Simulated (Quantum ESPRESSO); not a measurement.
# Strain and the band edges of CsH (invented, zincblende type)

Wanted: volume and shear deformation potentials of CsH (invented, zincblende type), with elastic constants from the same runs. The cell was relaxed beforehand at this level; its volume lies 15.6 % over that of the starting entry.

Calculated with Quantum ESPRESSO 7.5; DFT PBE, scalar-relativistic, plane waves, GBRV ultrasoft pseudopotentials.

### Step 1. The starting structure

It takes space group F-43m (No. 216, cubic). The conventional cell has a = 6.995 Å, b = 6.995 Å, c = 6.995 Å, α = 90.00°, β = 90.00°, γ = 90.00°. Cs has 4 H at 3.03 Å nearest. Nearest to H lie 4 Cs at 3.03 Å. Farther neighbours are not listed.

### Step 2. Ground state

The self-consistent density of the unstrained cell, on which its band runs build.

Input file scf.in:

```
&control
   calculation = 'scf'
   prefix = 'x'
   outdir = './tmp'
   pseudo_dir = './pseudo'
   tprnfor = .true.
   tstress = .true.
/
&system
   ibrav = 0
   nat = 2
   ntyp = 2
   ecutwfc = 40.0
   ecutrho = 240.0
   occupations = 'fixed'
   nbnd = 7
/
&electrons
   conv_thr = 1.0d-12
   mixing_beta = 0.7
   electron_maxstep = 100
/
ATOMIC_SPECIES
 Cs    132.9055  Cs.upf
 H       1.0080  H.upf
CELL_PARAMETERS angstrom
     0.000000000    3.497397160    3.497397160
     3.497397160    0.000000000    3.497397160
     3.497397160    3.497397160    0.000000000
ATOMIC_POSITIONS crystal
 Cs     0.000000000   0.000000000   0.000000000
 H      0.250000000   0.250000000   0.250000000
K_POINTS automatic
 6 6 6 0 0 0
```

Run with:

```
$ OMP_NUM_THREADS=1 mpirun -n 4 pw.x -nk 4 -in scf.in > scf.out
```

Log:

```text
Program PWSCF v.7.5

     This program is part of the open-source Quantum ESPRESSO suite
     for quantum simulation of materials; please cite
         "P. Giannozzi et al., J. Phys.:Condens. Matter 21 395502 (2009);
         "P. Giannozzi et al., J. Phys.:Condens. Matter 29 465901 (2017);
         "P. Giannozzi et al., J. Chem. Phys. 152 154105 (2020);
     in publications or presentations arising from this work. More details at

     Message from routine setup:
[...]
Total force =     0.000000     Total SCF correction =     0.000000

     Computing stress (Cartesian axis) and pressure

          total   stress  (Ry/bohr**3)                   (kbar)     P=       -0.00
  -0.00000002   0.00000000   0.00000000           -0.00        0.00        0.00
   0.00000000  -0.00000002   0.00000000            0.00       -0.00        0.00
   0.00000000   0.00000000  -0.00000002            0.00        0.00       -0.00

     Writing all to output data dir ./tmp/x.save/ :
     XML data file, charge density, pseudopotentials, collected wavefunctions

   JOB DONE.
[key lines of the parts left out:]
!    total energy              =     -64.24764456 Ry
convergence has been achieved in  11 iterations
```

Elapsed: 3.8 s, on 4 MPI ranks of Arm Neoverse V1, shared host; peak memory 0.09 GiB; 15 s of CPU time.

This step gave:

* free energy: -874.1337 eV
* energy per atom: -437.0669 eV
* volume per atom: 42.78 Å³
* pressure: 0 GPa
* gap on the ground-state mesh: 2.883 eV

At this level the gap is 2.88 eV on the k-mesh of the self-consistent run, which can miss the band edges.

### Step 3. Effective masses

The curvature is taken from levels at small steps around each extremum, in 13 directions and at two step lengths.

Input file bands.in:

```
&control
  verbosity = 'high'
   calculation = 'bands'
   prefix = 'x'
   outdir = './tmp'
   pseudo_dir = './pseudo'
/
&system
  nbnd = 13
   ibrav = 0
   nat = 2
   ntyp = 2
   ecutwfc = 40.0
   ecutrho = 240.0
   occupations = 'fixed'
/
&electrons
  diago_full_acc = .true.
  diago_thr_init = 1.0d-9
   conv_thr = 1.0d-12
   mixing_beta = 0.7
   electron_maxstep = 100
/
ATOMIC_SPECIES
 Cs    132.9055  Cs.upf
 H       1.0080  H.upf
CELL_PARAMETERS angstrom
     0.000000000    3.497397160    3.497397160
     3.497397160    0.000000000    3.497397160
     3.497397160    3.497397160    0.000000000
ATOMIC_POSITIONS crystal
 Cs     0.000000000   0.000000000   0.000000000
 H      0.250000000   0.250000000   0.250000000
K_POINTS crystal
 106
   0.000000000 -0.500000000 -0.500000000 1
   0.000000000 -0.477734878 -0.477734878 1
   0.022265122 -0.500000000 -0.477734878 1
   0.022265122 -0.477734878 -0.500000000 1
   0.015743819 -0.484256181 -0.468512363 1
  -0.015743819 -0.484256181 -0.500000000 1
   0.015743819 -0.468512363 -0.484256181 1
  -0.015743819 -0.500000000 -0.484256181 1
      [... 98 more points cut here ...]
```

Run with:

```
$ OMP_NUM_THREADS=1 mpirun -n 4 pw.x -nk 4 -in bands.in > bands.out
```

Log:

```text
[banner, memory and clock lines left out]
Program PWSCF v.7.5

     Atomic positions and unit cell read from directory:
     ./tmp/x.save/

     Message from routine setup:
     using ibrav=0 with symmetry is DISCOURAGED, use correct ibrav instead

     G-vector sticks info

     bravais-lattice index     =            0
     lattice parameter (alat)  =       9.3467  a.u.
     unit-cell volume          =     577.3796 (a.u.)^3
     number of atoms/cell      =            2
     number of atomic types    =            2
     number of electrons       =        10.00
[...]
k =-0.7071 0.0315-0.0000 (  2460 PWs)   bands (ev):

   -19.6666  -6.7545  -6.5034  -6.5022   1.3909   4.3107   5.7595   8.7716
     8.9474   9.2504   9.4318   9.4378   9.9609

          k =-0.7071 0.0000 0.0315 (  2460 PWs)   bands (ev):

   -19.6666  -6.7545  -6.5034  -6.5022   1.3909   4.3107   5.7595   8.7716
     8.9474   9.2504   9.4318   9.4378   9.9609

     [... levels at further points cut ...]
          k =-0.6707 0.3172-0.0364 (  2471 PWs)   bands (ev):

   -19.6668  -6.6660  -6.5989  -6.5025   1.4215   4.9555   5.6519   6.6661
     8.8855   9.3049   9.4584   9.8409  11.1624

     XML data file, pseudopotentials, collected wavefunctions
```

Elapsed: 23 s, on 4 MPI ranks; peak memory 0.08 GiB.

This step gave:

```yaml
gap: 2.874 eV
least_direct_gap_at_the_extrema: 2.912 eV
```

Principal masses from central differences at 0.008 and 0.03 1/Å; none where several bands meet, where no mass tensor could be fitted or where the gap at the point is too small for a parabola; 0.04 and 0.08 1/Å away from Γ, extrapolated to zero step, since the plane-wave count jumps with k. Band extrema:

```
      band  point    k1    k2     k3  valleys in the zone  degeneracy  E - E_VBM (eV)  direct gap there (eV)  m1 (m_e)  m2 (m_e)  m3 (m_e)  DOS mass of one valley (m_e)  conductivity mass (m_e)  non-parabolicity (1/eV)
conduction      X     0  -0.5    0.5                    3           1           2.874                  2.912     0.694     0.694      3.14                          1.15                    0.937                        -
   valence      W  0.25  -0.5  -0.25                    6           1               0                   3.54      2.88      2.88      8.14                          4.07                     3.67                        -
```

The refined gap is 2.874 eV, 10 meV under the value on the ground-state mesh, which misses an extremum. Spin–orbit coupling is left out, and with these heavy atoms it can move the edges and change the masses.

### Step 4. Ground state of the strained cell: uniform, +1 %

Uniform scaling of the cell gives the volume potentials and the stiffness against it.

The cell differs from the one that the last finished run ended in (a 4.946 → 4.996 Å, b 4.946 → 4.996 Å, c 4.946 → 4.996 Å).

Changes to scf.in since step 2:

```diff
@@ -18,3 +18,3 @@
 &electrons
-   conv_thr = 1.0d-12
+   conv_thr = 1.0d-10
    mixing_beta = 0.7
@@ -26,5 +26,5 @@
 CELL_PARAMETERS angstrom
-     0.000000000    3.497397160    3.497397160
-     3.497397160    0.000000000    3.497397160
-     3.497397160    3.497397160    0.000000000
+     0.000000000    3.532371132    3.532371132
+     3.532371132    0.000000000    3.532371132
+     3.532371132    3.532371132    0.000000000
 ATOMIC_POSITIONS crystal
@@ -33,2 +33,2 @@
 K_POINTS automatic
- 6 6 6 0 0 0
+ 4 4 4 0 0 0
```

Run with:

```
$ OMP_NUM_THREADS=1 mpirun -n 4 pw.x -nk 4 -in scf.in > scf.out
```

Log:

```text
[banner, memory and clock lines left out]
Program PWSCF v.7.5

     Message from routine setup:
     using ibrav=0 with symmetry is DISCOURAGED, use correct ibrav instead

     G-vector sticks info

     bravais-lattice index     =            0
     lattice parameter (alat)  =       9.4402  a.u.
     unit-cell volume          =     594.8748 (a.u.)^3
     number of atoms/cell      =            2
     number of atomic types    =            2
     number of electrons       =        10.00
[...]
atom    2 type  2   force =     0.00000000   -0.00000000   -0.00000000

     Total force =     0.000000     Total SCF correction =     0.000000

     Computing stress (Cartesian axis) and pressure

          total   stress  (Ry/bohr**3)                   (kbar)     P=       -1.81
  -0.00001233  -0.00000000  -0.00000000           -1.81       -0.00       -0.00
  -0.00000000  -0.00001233  -0.00000000           -0.00       -1.81       -0.00
  -0.00000000  -0.00000000  -0.00001233           -0.00       -0.00       -1.81

     XML data file, charge density, pseudopotentials, collected wavefunctions
[key lines of the parts left out:]
!    total energy              =     -64.24753337 Ry
convergence has been achieved in  10 iterations
```

It took 3 s on 4 MPI ranks; peak memory 0.24 GiB.

A gap read on the k-mesh alone can miss the band edges.

### Step 5. Strained cell: uniform, +1 %

The levels at the band extrema in this cell.

Input file bands.in:

```
&control
  verbosity = 'high'
   calculation = 'bands'
   prefix = 'x'
   outdir = './tmp'
   pseudo_dir = './pseudo'
/
&system
  nbnd = 11
   ibrav = 0
   nat = 2
   ntyp = 2
   ecutwfc = 40.0
   ecutrho = 240.0
   occupations = 'fixed'
/
&electrons
  diago_full_acc = .true.
  diago_thr_init = 1.0d-9
   conv_thr = 1.0d-10
   mixing_beta = 0.7
   electron_maxstep = 100
/
ATOMIC_SPECIES
 Cs    132.9055  Cs.upf
 H       1.0080  H.upf
CELL_PARAMETERS angstrom
     0.000000000    3.532371132    3.532371132
     3.532371132    0.000000000    3.532371132
     3.532371132    3.532371132    0.000000000
ATOMIC_POSITIONS crystal
 Cs     0.000000000   0.000000000   0.000000000
 H      0.250000000   0.250000000   0.250000000
K_POINTS crystal
 6
   0.000000000  0.500000000  0.500000000 1
   0.500000000  0.000000000  0.500000000 1
   0.500000000  0.500000000  0.000000000 1
  -0.250000000  0.500000000  0.250000000 1
   0.500000000 -0.250000000  0.250000000 1
  -0.250000000  0.250000000  0.500000000 1
```

Run with:

```
$ OMP_NUM_THREADS=1 mpirun -n 4 pw.x -nk 4 -in bands.in > bands.out
```

Log:

```text
[banner, memory and clock lines left out]
Program PWSCF v.7.5

     Atomic positions and unit cell read from directory:
     ./tmp/x.save/

     Message from routine setup:
     using ibrav=0 with symmetry is DISCOURAGED, use correct ibrav instead

     G-vector sticks info

     bravais-lattice index     =            0
     lattice parameter (alat)  =       9.4402  a.u.
     unit-cell volume          =     594.8748 (a.u.)^3
     number of atoms/cell      =            2
     number of atomic types    =            2
     number of electrons       =        10.00
[...]
8.6762   8.8916   9.1591

          k = 0.0000 0.0000 0.7071 (  2498 PWs)   bands (ev):

   -19.8597  -6.9202  -6.6907  -6.6907   1.2426   4.1637   5.5644   8.6762
     8.6762   8.8916   9.1591

          k = 0.7071-0.3536 0.0000 (  2520 PWs)   bands (ev):

   -19.8597  -6.8324  -6.7840  -6.6951   1.2736   4.8134   5.5017   6.3449
     8.9273   9.1129   9.1141

     [... levels at further points cut ...]
          k = 0.7071 0.0000-0.3536 (  2520 PWs)   bands (ev):

   -19.8597  -6.8324  -6.7840  -6.6951   1.2736   4.8134   5.5017   6.3449
     8.9273   9.1129   9.1141

     XML data file, pseudopotentials, collected wavefunctions
```

Wall time 1.9 s (4 MPI ranks); peak memory 0.24 GiB; 7.2 s of CPU time.

From the highest filled level of the list; bands 1 to 5 are filled. Levels at the listed points:

```
   k1     k2    k3  band 3 (eV)  band 4 (eV)  band 5 (eV)  band 6 (eV)  band 7 (eV)  band 8 (eV)
    0    0.5   0.5       -7.964       -7.964       -0.031         2.89        4.291        7.403
  0.5      0   0.5       -7.964       -7.964       -0.031         2.89        4.291        7.403
  0.5    0.5     0       -7.964       -7.964       -0.031         2.89        4.291        7.403
-0.25    0.5  0.25       -8.058       -7.969            0         3.54        4.228        5.071
  0.5  -0.25  0.25       -8.058       -7.969            0         3.54        4.228        5.071
-0.25   0.25   0.5       -8.058       -7.969            0         3.54        4.228        5.071
```

### Step 6. Ground state of the strained cell: uniform, -1 %

The same strain reversed: the difference of the two runs gives the linear term.

The cell differs from the one that the last finished run ended in (a 4.996 → 4.897 Å, b 4.996 → 4.897 Å, c 4.996 → 4.897 Å).

Changes to scf.in since step 4:

```diff
@@ -26,5 +26,5 @@
 CELL_PARAMETERS angstrom
-     0.000000000    3.532371132    3.532371132
-     3.532371132    0.000000000    3.532371132
-     3.532371132    3.532371132    0.000000000
+     0.000000000    3.462423188    3.462423188
+     3.462423188    0.000000000    3.462423188
+     3.462423188    3.462423188    0.000000000
 ATOMIC_POSITIONS crystal
```

Run with:

```
$ OMP_NUM_THREADS=1 mpirun -n 4 pw.x -nk 4 -in scf.in > scf.out
```

Log:

```text
[banner, memory and clock lines left out]
Program PWSCF v.7.5

     Message from routine setup:
     using ibrav=0 with symmetry is DISCOURAGED, use correct ibrav instead

     G-vector sticks info

     bravais-lattice index     =            0
     lattice parameter (alat)  =       9.2532  a.u.
     unit-cell volume          =     560.2309 (a.u.)^3
     number of atoms/cell      =            2
     number of atomic types    =            2
     number of electrons       =        10.00
[...]
atom    2 type  2   force =     0.00000000    0.00000000    0.00000000

     Total force =     0.000000     Total SCF correction =     0.000000

     Computing stress (Cartesian axis) and pressure

          total   stress  (Ry/bohr**3)                   (kbar)     P=        2.07
   0.00001405   0.00000000   0.00000000            2.07        0.00        0.00
   0.00000000   0.00001405   0.00000000            0.00        2.07        0.00
   0.00000000   0.00000000   0.00001405            0.00        0.00        2.07

     XML data file, charge density, pseudopotentials, collected wavefunctions
[key lines of the parts left out:]
!    total energy              =     -64.24751853 Ry
convergence has been achieved in   9 iterations
```

Elapsed: 2.6 s, on 4 MPI ranks; peak memory 0.24 GiB.

The run ends at a pressure of 0.21 GPa.

### Step 7. Strained cell: uniform, -1 %

Changes to bands.in since step 5:

```diff
@@ -27,5 +27,5 @@
 CELL_PARAMETERS angstrom
-     0.000000000    3.532371132    3.532371132
-     3.532371132    0.000000000    3.532371132
-     3.532371132    3.532371132    0.000000000
+     0.000000000    3.462423188    3.462423188
+     3.462423188    0.000000000    3.462423188
+     3.462423188    3.462423188    0.000000000
 ATOMIC_POSITIONS crystal
```

Run with:

```
$ OMP_NUM_THREADS=1 mpirun -n 4 pw.x -nk 4 -in bands.in > bands.out
```

Log:

```text
[banner, memory and clock lines left out]
Program PWSCF v.7.5

     Atomic positions and unit cell read from directory:
     ./tmp/x.save/

     Message from routine setup:
     using ibrav=0 with symmetry is DISCOURAGED, use correct ibrav instead

     G-vector sticks info

     bravais-lattice index     =            0
     lattice parameter (alat)  =       9.2532  a.u.
     unit-cell volume          =     560.2309 (a.u.)^3
     number of atoms/cell      =            2
     number of atomic types    =            2
     number of electrons       =        10.00
[...]
9.2203   9.4262   9.7161

          k = 0.0000 0.0000 0.7071 (  2402 PWs)   bands (ev):

   -19.4673  -6.5875  -6.3077  -6.3077   1.5445   4.4448   5.9670   9.2203
     9.2203   9.4262   9.7161

          k = 0.7071-0.3536 0.0000 (  2400 PWs)   bands (ev):

   -19.4673  -6.4823  -6.4210  -6.3136   1.5905   5.1294   5.8795   6.7786
     9.4829   9.6647   9.6711

     [... levels at further points cut ...]
          k = 0.7071 0.0000-0.3536 (  2400 PWs)   bands (ev):

   -19.4673  -6.4823  -6.4210  -6.3136   1.5905   5.1294   5.8795   6.7786
     9.4829   9.6647   9.6711

     XML data file, pseudopotentials, collected wavefunctions
```

Run time: 1.9 s. Hardware: 4 MPI ranks; peak memory 0.24 GiB.

From the highest filled level of the list; bands 1 to 5 are filled. Levels at the listed points:

```
   k1     k2    k3  band 3 (eV)  band 4 (eV)  band 5 (eV)  band 6 (eV)  band 7 (eV)  band 8 (eV)
    0    0.5   0.5       -7.898       -7.898       -0.046        2.854        4.377         7.63
  0.5      0   0.5       -7.898       -7.898       -0.046        2.854        4.377         7.63
  0.5    0.5     0       -7.898       -7.898       -0.046        2.854        4.377         7.63
-0.25    0.5  0.25       -8.011       -7.904            0        3.539        4.289        5.188
  0.5  -0.25  0.25       -8.011       -7.904            0        3.539        4.289        5.188
-0.25   0.25   0.5       -8.011       -7.904            0        3.539        4.289        5.188
```

### Step 8. Ground state of the strained cell: along z, +1 %

A stretch along z lowers the symmetry: it can split degenerate edges and shift valleys on the z axis against those on x and y.

The cell differs from the one that the last finished run ended in (a 4.897 → 4.971 Å, b 4.897 → 4.971 Å, c 4.897 → 4.946 Å, γ 60.0 → 59.7°).

Changes to scf.in since step 6:

```diff
@@ -26,5 +26,5 @@
 CELL_PARAMETERS angstrom
-     0.000000000    3.462423188    3.462423188
-     3.462423188    0.000000000    3.462423188
-     3.462423188    3.462423188    0.000000000
+     0.000000000    3.497397160    3.532371132
+     3.497397160    0.000000000    3.532371132
+     3.497397160    3.497397160    0.000000000
 ATOMIC_POSITIONS crystal
```

Run with:

```
$ OMP_NUM_THREADS=1 mpirun -n 4 pw.x -nk 4 -in scf.in > scf.out
```

Log:

```text
[banner, memory and clock lines left out]
Program PWSCF v.7.5

     Message from routine setup:
     using ibrav=0 with symmetry is DISCOURAGED, use correct ibrav instead

     G-vector sticks info

     bravais-lattice index     =            0
     lattice parameter (alat)  =       9.3936  a.u.
     unit-cell volume          =     583.1534 (a.u.)^3
     number of atoms/cell      =            2
     number of atomic types    =            2
     number of electrons       =        10.00
[...]
atom    2 type  2   force =    -0.00000000    0.00000000   -0.00000000

     Total force =     0.000000     Total SCF correction =     0.000000

     Computing stress (Cartesian axis) and pressure

          total   stress  (Ry/bohr**3)                   (kbar)     P=       -0.62
  -0.00000389  -0.00000000   0.00000000           -0.57       -0.00        0.00
  -0.00000000  -0.00000389  -0.00000000           -0.00       -0.57       -0.00
   0.00000000  -0.00000000  -0.00000489            0.00       -0.00       -0.72

     XML data file, charge density, pseudopotentials, collected wavefunctions
[key lines of the parts left out:]
!    total energy              =     -64.24762709 Ry
convergence has been achieved in   9 iterations
```

It took 3.5 s on 4 MPI ranks; peak memory 0.24 GiB.

The run ends at a pressure of -0.06 GPa.

(Part 1 of 3 ends here.)

[Launcher and loader lines and one remark on files are left out of these logs.]

[Logs are printed without paths, hosts, clocks, repeated set-up lines and the standing remarks that a program may print on its own settings, such as how far it seeks lower states.]

[Hosts, paths, dates, database ids (printed as entryN), source tags and the programs' standing remarks are cut or masked in the printed files.]
